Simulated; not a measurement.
**Band gap of PtSe2/PtSe2 (aligned bilayer) from density functionals to GW**

Aim: the gap of PtSe2/PtSe2 (aligned bilayer) at several levels of theory on one structure, with the time that each takes.

Calculated with an electronic-structure code; density functionals, hybrids and G0W0, plane waves, PAW.

**1. Starting point**

The cell holds 6 atoms: 2 Pt and 4 Se. Cell: a = 3.740 Å, b = 3.740 Å, c = 39.500 Å, α = 90.0°, β = 90.0°, γ = 120.0°. It derives from Pt1Se2. Regions: layer 1 (PtSe2), 3 atoms (1 Pt and 2 Se); layer 2 (PtSe2), 3 atoms (1 Pt and 2 Se). Vacuum lies along c.

The structure was relaxed with PBE-D3(BJ) (ions only). In the band run's own cell and settings the largest force is 0.10 eV/Å. The runs that relaxed it are not among those shown. Spin-orbit coupling is left out unless a step names it. The Coulomb interaction is cut off across the vacuum.

The logs state that the PAW files were generated under PBE.

**2. PBE on the 6×6×1 mesh**

Levels along a band path and on the mesh show where this functional puts the band edges.

This step: DFT, PBE, plane waves, PAW; PAW set soft_1.

File input.yaml:

```yaml
crystal:
  lattice:
    - [3.74, 0.0, 0.0]
    - [-1.87, 3.2389350102, 0.0]
    - [0.0, 0.0, 39.5]
  atoms:
    - { symbol: Pt, position: [0.0, 0.0, 0.4300956978] }
    - { symbol: Se, position: [0.3333333333, 0.6666666667, 0.4630343396] }
    - { symbol: Se, position: [0.6666666667, 0.3333333333, 0.3969395353] }
    - { symbol: Pt, position: [0.3333333333, 0.6666666667, 0.5699043022] }
    - { symbol: Se, position: [0.6666666667, 0.3333333333, 0.6030604647] }
    - { symbol: Se, position: [0.0, 0.0, 0.5369656604] }
  periodic: [true, true, false]
kpoints:
  mp_grid: { grid: [6, 6, 1] }
  band_path:
    path:
      - [0, 0, 0]
      - [0.5, 0, 0]
      - [0.3333333333333, 0.3333333333333, 0]
      - [0, 0, 0]
    npoints: 10
hamiltonian:
  xc: pbe
  pseudopotentials: { kind: paw, paw: { folder: soft_1 } }
scf:
  occupations: { method: fermi_dirac, width: 0.02 }
  n_extra_bands: 6
output:
  eigenvalues: true
  forces: true
  stress: true
```

Launch:

```bash
dft run input.yaml --threads 32 --pin off --max-ram 82944MiB --backend cuda --events-out ev --progress --plain --runs-dir out --devices 1 --max-vram 78GiB
```

Numbers of over 12 decimals in the logs are rounded to 6 here.

Output:

```text
scf.n_extra_bands = 6 over 50 filled bands (N_el = 100.0): the run solves 56 bands
GPUs: using 1 of 1 available (devices: 1).
Engine: dft, aarch64-unknown-linux-gnu
Pseudopotentials: kind: paw
Pseudopotential: Pt, paw, valence charge 18, recommended cutoff 420 eV (normal), soft_1/Pt.paw
Pseudopotential: Se, paw, valence charge 16, recommended cutoff 420 eV (normal), soft_1/Se.paw
Functional definition: PBE
  parameter kappa = 0.804
  parameter beta = 0.066725
  exchange = pbe_x(kappa = kappa, mu = beta*pi^2/3)
  correlation = pbe_c(beta = beta)
device memory: the entry about to start is reckoned to put 12.8 GiB on a device that reports 166.1 GiB free (of which the cap on the GPU budget leaves the run 78.0 GiB)
GPU FFT provider: cuFFT
GPU libraries: cuBLAS 13.8.1, cuFFT 12.4.0, cuSOLVER 12.3.2
GPU matrix products: emulated (plane waves: as basis.precision tells), large ones in fixed point in workspaces of 1.00 GiB
Crystal: 6 atoms, lattice volume = 478.488 Å³
Basis set: ecut = 420 eV, 9409 PW (Γ), exchange–correlation on 50×50×540 points (8 copies of the dense FFT grid, shifted against one another)
Bands: 56, of which v1, the nominal top of the filled ones, is band 50 counted from 1 (49 counted from 0)
Symmetry: 12 space group operations
Space group: P-3m1 (ITA 164), of the structure as read, at distance tolerance 7.8e-5 Å
k-points: 7 of 36
Non-local potential: Pt, projectors of the file, l = 0: 3, l = 1: 2, l = 2: 2, l = 3: 1
Non-local potential: Se, projectors of the file, l = 0: 2, l = 1: 2, l = 2: 3, l = 3: 1
PAW form: soft (Blöchl's): semilocal exchange-correlation on the pseudo side does not see the compensation charge
PAW one-centre angular grid: Pt, 590 points (default); XC on 64 Gauss nodes
PAW one-centre angular grid: Se, 590 points (default); XC on 64 Gauss nodes
Initial density: superposition of atomic densities (neutral atoms: chi_scale 0, normalization atom)
Initial wavefunctions: pseudopotential atomic-orbital guess
GPU buffer pool allocated for 168750 grid points (all kernels)
GPU transforms: local potential and band sums: pruned to the plane-wave sphere, on 25×25×270
Functional: x = pbe(κ = 0.804, μ = 0.219515), c = pbe(β = 0.066725)
SCF iter   1: F=—  HF=-46929.683172 eV  |F-HF|=—  |Δ(HF+E_count)|=         —  Δρ=4.11e-2  dr2=8.93e0  ethr=3.10e-3  ⟨swp⟩=12.6  Hψ=2057  notcnv=0
preconditioner: auto → Resta (q_TF=auto, 2.102 Å⁻¹)  ε∞=3.0  [insulator: Δε(μ)=1.261 eV  Ē_g=7.975 eV  σ=0.020 eV  W_gap=1.00  n_scr=92 (ndim 8)  ℏωp=11.3 eV  f_vac=0.707  D(μ)=0.00/eV (n_scr^D=0)  ε∞_Penn≈3.0  vacuum switching on, ρ_ref=4.6e-3 e/Å³]
SCF iter   2: F=—  HF=-46928.742171 eV  |F-HF|=—  |Δ(HF+E_count)|=   9.41e-1  Δρ=2.01e-2  dr2=3.56e0  ethr=3.10e-3  ⟨swp⟩=4.0  Hψ=1012  notcnv=0  defer=14
SCF iter   3: F=—  HF=-46928.107573 eV  |F-HF|=—  |Δ(HF+E_count)|=   6.35e-1  Δρ=9.07e-3  dr2=1.74e-1  ethr=3.10e-3  ⟨swp⟩=3.1  Hψ=737  notcnv=0  defer=9
SCF iter   4: F=—  HF=-46928.098474 eV  |F-HF|=—  |Δ(HF+E_count)|=   9.10e-3  Δρ=2.30e-3  dr2=2.41e-1  ethr=1.74e-4  ⟨swp⟩=4.3  Hψ=746  notcnv=0  defer=8
SCF iter   5: F=—  HF=-46928.080897 eV  |F-HF|=—  |Δ(HF+E_count)|=   1.76e-2  Δρ=7.01e-4  dr2=1.54e-2  ethr=1.74e-4  ⟨swp⟩=3.1  Hψ=677  notcnv=0  defer=10
SCF iter   6: F=—  HF=-46928.079506 eV  |F-HF|=—  |Δ(HF+E_count)|=   1.39e-3  Δρ=2.55e-4  dr2=3.01e-4  ethr=1.54e-5  ⟨swp⟩=2.9  Hψ=645  notcnv=0  defer=10
SCF iter   7: F=—  HF=-46928.079406 eV  |F-HF|=—  |Δ(HF+E_count)|=   1.00e-4  Δρ=7.91e-5  dr2=1.78e-4  ethr=3.01e-7  ⟨swp⟩=4.9  Hψ=975  notcnv=0  defer=10
SCF iter   8: F=—  HF=-46928.079549 eV  |F-HF|=—  |Δ(HF+E_count)|=   1.42e-4  Δρ=3.60e-5  dr2=3.11e-5  ethr=1.78e-7  ⟨swp⟩=2.3  Hψ=523  notcnv=0  defer=10
SCF iter   9: F=—  HF=-46928.079859 eV  |F-HF|=—  |Δ(HF+E_count)|=   3.10e-4  Δρ=8.09e-6  dr2=1.99e-6  ethr=3.11e-8  ⟨swp⟩=3.0  Hψ=705  notcnv=0  defer=10
SCF iter  10: F=—  HF=-46928.079859 eV  |F-HF|=—  |Δ(HF+E_count)|=   6.36e-8  Δρ=3.51e-6  dr2=5.52e-7  ethr=1.99e-9  ⟨swp⟩=2.7  Hψ=712  notcnv=0  defer=10
SCF iter  11: F=-46928.079859 eV  HF=-46928.079859 eV  |F-HF|=1.69e-8  |Δ(HF+E_count)|=   2.79e-8  Δρ=9.17e-7  dr2=2.42e-8  ethr=1.00e-10  ⟨swp⟩=16.3  Hψ=2259  notcnv=0
SCF 1 converged in 11 iterations: F = -46928.079859 eV  dr2 = 2.42e-8
[...]
device memory: the entry about to start is reckoned to put 6.4 GiB on a device that reports 182.4 GiB free (of which the cap on the GPU budget leaves the run 78.0 GiB)
NSCF: frozen V_eff on 31 k-points, pencils in batches of 32, up to order 248
SCF converged after 11 iterations
Free energy (F): -46928.079859 eV
Harris-Foulkes:  -46928.079859 eV  (|F-HF|=1.69e-8)
Internal energy: -46928.079859 eV  (E = F + TS)
E sigma→0 (E₀):  -46928.079859 eV
Fermi energy:    -4.754506 eV
--- Per-component energies (eV) ---
  E_band       = -3697.103287
  E_kinetic    = 1632.645744
  E_local      = -496134.350645  (includes V_loc(G=0)·N_el)
  E_nonlocal   = -1008.859447
  E_hartree    = 247053.436570
  E_xc         = -804.279627
  E_vxc        = -903.229568  (∫ρ·V_xc dr)
  E_paw        = -27488.958528  (= ΣΔE_a)
  E_vpaw       = -1390.127604  (= ΣTr[D̂ρ^β])
  E_aug_tail   = 0.000736  (compensation charges beyond the density's cutoff)
  E_ewald      = 229822.285338
  E_smearing   = -0.000000  (= −TS)
  E_closure    = -0.000000  (closes the sum)
  Σ components = -46928.079859   (vs F -46928.079859, Δ=0.00e0)
--- Forces (eV/Å), atoms counted from 1 ---
  atom   1  Pt    -0.00000000    -0.00000000    -0.08447922
  atom   2  Se    -0.00000000    -0.00000000    -0.04788098
  atom   3  Se    -0.00000000     0.00000000    -0.09640960
  atom   4  Pt     0.00000000     0.00000000     0.08447922
  atom   5  Se     0.00000000    -0.00000000     0.09640960
  atom   6  Se     0.00000000     0.00000000     0.04788098
  max |Σ_I F_I| component: 3.47e-17 eV/Å
--- 2D stress c σ (N/m, compression-positive) ---
        1.409507      -0.000000       0.000000
        0.000000       1.409507       0.000000
        0.000000       0.000000       0.000000
  P = ½ c Tr σ = 1.4095 N/m
--- Band table (eV; the first three rows and the last of 7) ---
  k-point 0: bands = [... 46 lower, -5.8351, -5.6923, -5.6923, -5.4865, -2.8479, -2.8479, -2.7215, -2.7215, ... 2 higher]
  k-point 1: bands = [... 46 lower, -5.9167, -5.8768, -5.7514, -5.2336, -4.1251, -3.8310, -3.1991, -2.9891, ... 2 higher]
  k-point 2: bands = [... 46 lower, -6.6732, -6.5181, -6.4630, -6.0715, -4.2027, -3.5031, -3.2926, -2.9841, ... 2 higher]
  k-point 6: bands = [... 46 lower, -6.7430, -6.6489, -6.6376, -6.6376, -4.2961, -3.9353, -3.9353, -3.5709, ... 2 higher]
```

The job ended after 1.7 s (1 × NVIDIA GB200 (shared by 2 runs) with 32 threads of Arm Neoverse V2, shared host; peak memory 1.1 GiB).

The column dr2 measures how far the density is from self-consistency, as an energy; F and HF (Harris–Foulkes) agree once it is small.

This step gave:

* filled bands: 50
* gap: 0.6317 eV
* valence top at: k = (0.067, 0.067, 0.000)
* conduction bottom at: k = (0.250, 0.000, 0.000)
* least direct gap: 1.071 eV
* cell height: 39.5 Å
* thickness between outer atoms: 8.142 Å
* ionisation potential (top face): 5.145 eV
* electron affinity (top face): 4.513 eV

Over mesh and path the gap is 0.632 eV, from k = (0.067, 0.067, 0.000) to k = (0.250, 0.000, 0.000). The least direct gap found is 1.071 eV, at k = (0.200, 0.000, 0.000). On the 6×6×1 mesh alone the same run gives 0.937 eV, so that mesh misses an edge of PBE: 0.937 − 0.632 = +0.305 eV.

**3. PBE+SOC on the 6×6×1 mesh**

This run has two-component orbitals with spin-orbit coupling.

This step: DFT, PBE with spin-orbit coupling, plane waves, PAW; PAW set soft_1.

input.yaml, the sections that differ from step 2:

```yaml
kpoints:
  mp_grid: { grid: [6, 6, 1] }
  band_path:
    path:
      - [0.0, 0.0, 0.0]
      - [0.5, 0.0, 0.0]
      - [0.3333333333, 0.3333333333, 0.0]
      - [0.0666666667, 0.0666666667, 0.0]
      - [0.25, 0.0, 0.0]
      - [0.2, 0.0, 0.0]
    npoints: 1
hamiltonian:
  xc: pbe
  pseudopotentials: { kind: paw_fr, paw: { folder: soft_1 } }
scf:
  occupations: { method: fermi_dirac, width: 0.02 }
  n_extra_bands: 12
magnetization:
  noncollinear: true
  spin_orbit: true
# crystal, output: as in step 2
```

Output:

```text
[...]
GPUs: using 1 of 1 available (devices: 1).
[...]
non-collinear run that drives no moment, with spin-orbit: no starting moment large enough to seed its density (crystal.atoms[].spin), no starting occupations that ask for one, no magnetisation constraint and no magnetic field, so the semilocal B_xc is pinned to zero
[...]
Crystal: 6 atoms, lattice volume = 478.488 Å³
Basis set: ecut = 420 eV, 9409 PW (Γ), exchange–correlation on 50×50×540 points (8 copies of the dense FFT grid, shifted against one another)
Bands: 112, of which v1, the nominal top of the filled ones, is band 100 counted from 1 (99 counted from 0)
Symmetry: 12 space group operations + 12 with time reversal
[...]
k-points: 7 of 36
Projection manifold: j_resolved (fully-relativistic pseudo-atomic orbitals)
[...]
SCF iter   1: F=—  HF=-46999.911752 eV  |F-HF|=—  |Δ(HF+E_count)|=         —  Δρ=4.28e-2  dr2=1.02e1  dr2_m=0.00e0 (ungated)  ethr=3.10e-3  |M|=0.00e0 ∫|m|=0.00e0 μB  |m|>n=0.0e0 m-floor=0.0e0 τ_xc=0.0e0  β_m=0.30  ⟨swp⟩=15.3  Hψ=2600  notcnv=0
[...]
spin=Noncollinear: Resta preconditioning applied to the charge; magnetization (m_x, m_y, m_z) channels mix plain (no charge-response kernel on spin).
SCF iter   2: F=—  HF=-46998.132379 eV  |F-HF|=—  |Δ(HF+E_count)|=    1.78e0  Δρ=1.52e-2  dr2=4.93e-1  dr2_m=0.00e0 (ungated)  ethr=3.10e-3  |M|=0.00e0 ∫|m|=0.00e0 μB  |m|>n=0.0e0 m-floor=0.0e0 τ_xc=0.0e0  β_m=0.31  ⟨swp⟩=3.4  Hψ=969  notcnv=0  defer=28
[...]
SCF iter   6: F=—  HF=-46998.056599 eV  |F-HF|=—  |Δ(HF+E_count)|=   2.47e-4  Δρ=2.70e-4  dr2=6.03e-4  dr2_m=0.00e0 (ungated)  ethr=9.19e-6  |M|=0.00e0 ∫|m|=0.00e0 μB  |m|>n=0.0e0 m-floor=0.0e0 τ_xc=0.0e0  β_m=0.64  ⟨swp⟩=3.0  Hψ=646  notcnv=0  defer=28
[...]
SCF 1 converged in 10 iterations: F = -46998.055495 eV  dr2 = 2.31e-8
[...]
SCF converged after 10 iterations
[...]
--- Band table (eV; the first three rows and the last of 7) ---
[...]
```

The job ended after 2.3 s (1 × NVIDIA GB200 (shared by 2 runs) with 32 threads; peak memory 1.3 GiB).

Numbers from this step:

```
gap                             : 0.6184 eV
valence top at                  : k = (0.067, 0.067, 0.000)
conduction bottom at            : k = (0.250, 0.000, 0.000)
least direct gap                : 1.012 eV
cell height                     : 39.5 Å
thickness between outer atoms   : 8.142 Å
ionisation potential (top face) : 5.103 eV
electron affinity (top face)    : 4.485 eV
```

Over mesh and listed points the gap is 0.618 eV, from k = (0.067, 0.067, 0.000) to k = (0.250, 0.000, 0.000). The least direct gap found is 1.012 eV, at k = (0.200, 0.000, 0.000). On the 6×6×1 mesh alone the same run gives 0.901 eV, so that mesh misses an edge of PBE+SOC: 0.901 − 0.618 = +0.283 eV. PBE+SOC against PBE: 0.618 − 0.632 = −0.014 eV, with the same mesh, set of files (read in its fully relativistic form for the spin-orbit run) and cutoff, and both edges at the same k points. The spin-orbit run sees mesh and listed points alone, so its gap is an upper bound: the coupling can move an edge off these points, and the change over the zone, its sign included where it is small, is not known.

**4. HSE06 on the 6×6×1 mesh**

HSE06 mixes in a quarter of exact exchange at short range.

This step: DFT, HSE06, plane waves, PAW; PAW set soft_1.

input.yaml: that of step 3 with these lines changed.

```diff
@@ -25,13 +25,8 @@
 hamiltonian:
-  xc: pbe
-  pseudopotentials: { kind: paw_fr, paw: { folder: soft_1 } }
+  xc: hse06
+  pseudopotentials: { kind: paw, paw: { folder: soft_1 } }
 scf:
-  occupations: { method: fermi_dirac, width: 0.02 }
-  n_extra_bands: 12
-magnetization:
-  noncollinear: true
-  spin_orbit: true
+  occupations: { method: fixed }
+  n_extra_bands: 6
 output:
   eigenvalues: true
-  forces: true
-  stress: true
```

Output:

```text
[...]
GPUs: using 1 of 1 available (devices: 1).
[...]
davidson cushion auto → on  (no smearing: the cushion is to keep the highest requested band from converging to the state above it; pin scf.eigensolver.cushion to override)
[...]
Crystal: 6 atoms, lattice volume = 478.488 Å³
Basis set: ecut = 420 eV, 9409 PW (Γ)
Bands: 56, of which v1, the nominal top of the filled ones, is band 50 counted from 1 (49 counted from 0)
[...]
k-point 0: bands = [... 46 lower, -6.3081, -6.1503, -6.1503, -5.8700, -2.6759, -2.6759, -2.5372, -2.5372, ... 2 higher]
  k-point 1: bands = [... 46 lower, -6.4899, -6.4631, -6.3065, -5.6984, -4.0425, -3.7355, -3.0238, -2.7907, ... 2 higher]
  k-point 2: bands = [... 46 lower, -7.4052, -7.2254, -7.1382, -6.6778, -4.0994, -3.3517, -3.1105, -2.7643, ... 2 higher]
  k-point 6: bands = [... 46 lower, -7.7050, -7.5955, -7.5489, -7.5489, -4.1836, -3.7762, -3.7762, -3.3679, ... 2 higher]
  the weakly bound empty levels are not read free of the cell's end (exact_exchange)
[key lines of the parts left out:]
Free energy (F): -46938.355120 eV
Fermi energy:    -5.698448 eV
```

It took 15 s on 1 × NVIDIA GB200 (shared by 2 runs) with 32 threads; peak memory 2.6 GiB.

This step gave:

| Item | Value |
| --- | --- |
| gap | 1.145 eV |
| valence top at | k = (0.067, 0.067, 0.000) |
| conduction bottom at | k = (0.250, 0.000, 0.000) |
| least direct gap | 1.626 eV |
| ionisation potential (top face) | 5.582 eV |
| electron affinity (top face) | 4.436 eV |
| exact-exchange fraction | 0.25 |

Over mesh and listed points the gap is 1.145 eV, from k = (0.067, 0.067, 0.000) to k = (0.250, 0.000, 0.000). The least direct gap found is 1.626 eV, at k = (0.200, 0.000, 0.000). On the 6×6×1 mesh alone the same run gives 1.515 eV, so that mesh misses an edge of HSE06: 1.515 − 1.145 = +0.370 eV. HSE06 against PBE: 1.145 − 0.632 = +0.513 eV, with the same mesh, files and cutoff, and both edges at the same k points.

**5. G0W0@PBE, 6×6×1 mesh, 274 empty bands, screening to 52 eV, PAW set soft_1 files**

G0W0 replaces the xc potential by a self-energy built once from the orbitals of the start. Levels are corrected in the window of bands that the input names, at points of the mesh.

This step: G0W0 on PBE, plane waves, PAW; PAW set soft_1.

input.yaml: that of step 4 with these lines changed.

```diff
@@ -15,13 +15,4 @@
   mp_grid: { grid: [6, 6, 1] }
-  band_path:
-    path:
-      - [0.0, 0.0, 0.0]
-      - [0.5, 0.0, 0.0]
-      - [0.3333333333, 0.3333333333, 0.0]
-      - [0.0666666667, 0.0666666667, 0.0]
-      - [0.25, 0.0, 0.0]
-      - [0.2, 0.0, 0.0]
-    npoints: 1
 hamiltonian:
-  xc: hse06
+  xc: pbe
   pseudopotentials: { kind: paw, paw: { folder: soft_1 } }
@@ -29,4 +20,8 @@
   occupations: { method: fixed }
-  n_extra_bands: 6
-output:
-  eigenvalues: true
+  convergence: { dr2_threshold: 1.0e-10 }
+gw:
+  n_empty_bands: 274
+  ecut_chi: 52.0
+  qp_bands: [v2, c2]
+  qp_kpoints: band_edges
+  screening: { model: contour_deformation }
```

Output:

```text
GPUs: using 1 of 1 available (devices: 1).
[...]
Crystal: 6 atoms, lattice volume = 478.488 Å³
Basis set: ecut = 420 eV, 9409 PW (Γ)
Bands: 60, of which v1, the nominal top of the filled ones, is band 50 counted from 1 (49 counted from 0)
Symmetry: 12 space group operations
[...]
k-points: 7 of 36
[...]
1    52     -3.8309   -16.2705    -2.3732   -19.2954  0.7180    -3.1536    -3.1791  root
[...]
6    49     -6.6374   -24.7721     3.6180   -21.1786  0.6936    -6.6129    -6.6128  root
     6    50     -6.6374   -24.7721     3.6180   -21.1786  0.6936    -6.6129    -6.6128  root
     6    51     -4.2959   -15.3204    -2.5604   -18.4845  0.7218    -3.6757    -3.6923  root
     6    52     -3.9352   -15.9029    -2.7156   -19.2892  0.7128    -3.2377    -3.2645  root
[key lines of the parts left out:]
SCF converged after 15 iterations
Free energy (F): -46928.079807 eV
Fermi energy:    -5.233398 eV
```

Elapsed: 7.8 s, on 1 × NVIDIA GB200 (shared by 2 runs) with 32 threads; peak memory 1.6 GiB; 23 s of CPU time.

This step gave:

| Property | Result |
| --- | --- |
| bands summed | 324 |
| plane waves in the screening matrix | 395 |
| G0W0 gap over the corrected points | 1.446 eV |
| k of the valence top | 0, 0.1667, 0 |
| k of the conduction bottom | 0.3333, 0.3333, 0 |
| starting gap on the mesh | 0.9375 eV |
| Z at the valence top | 0.7192 |
| Z at the conduction bottom | 0.7218 |
| least direct G0W0 gap over the corrected points | 1.643 eV |

Over 6 of 7 irreducible mesh points the G0W0 gap is 1.446 eV, from k = (0.000, 0.167, 0.000) to k = (0.333, 0.333, 0.000). The PBE gap of this run on the mesh is 0.937 eV. The two states that bound the G0W0 gap lie that far apart at the start, so the correction of the gap is 1.446 − 0.937 = +0.509 eV.

[end of part 1 of 2]

[Paths, hosts, dates, memory and timing lines, banners, echoed tables and standing remarks are left out of the program output.]

[Logs are printed without paths, hosts, clocks, repeated set-up lines and the standing remarks that a program may print on its own settings, such as how far it seeks lower states.]

[Runs of the session that timed out or met a known fault of the program may be left out.]

[Cells called generated may have been cut or substituted from an entry of the Crystallography Open Database or the Materials Project.]

[Hosts, paths, dates, database ids (printed as entryN), source tags and the programs' standing remarks are cut or masked in the printed files.]
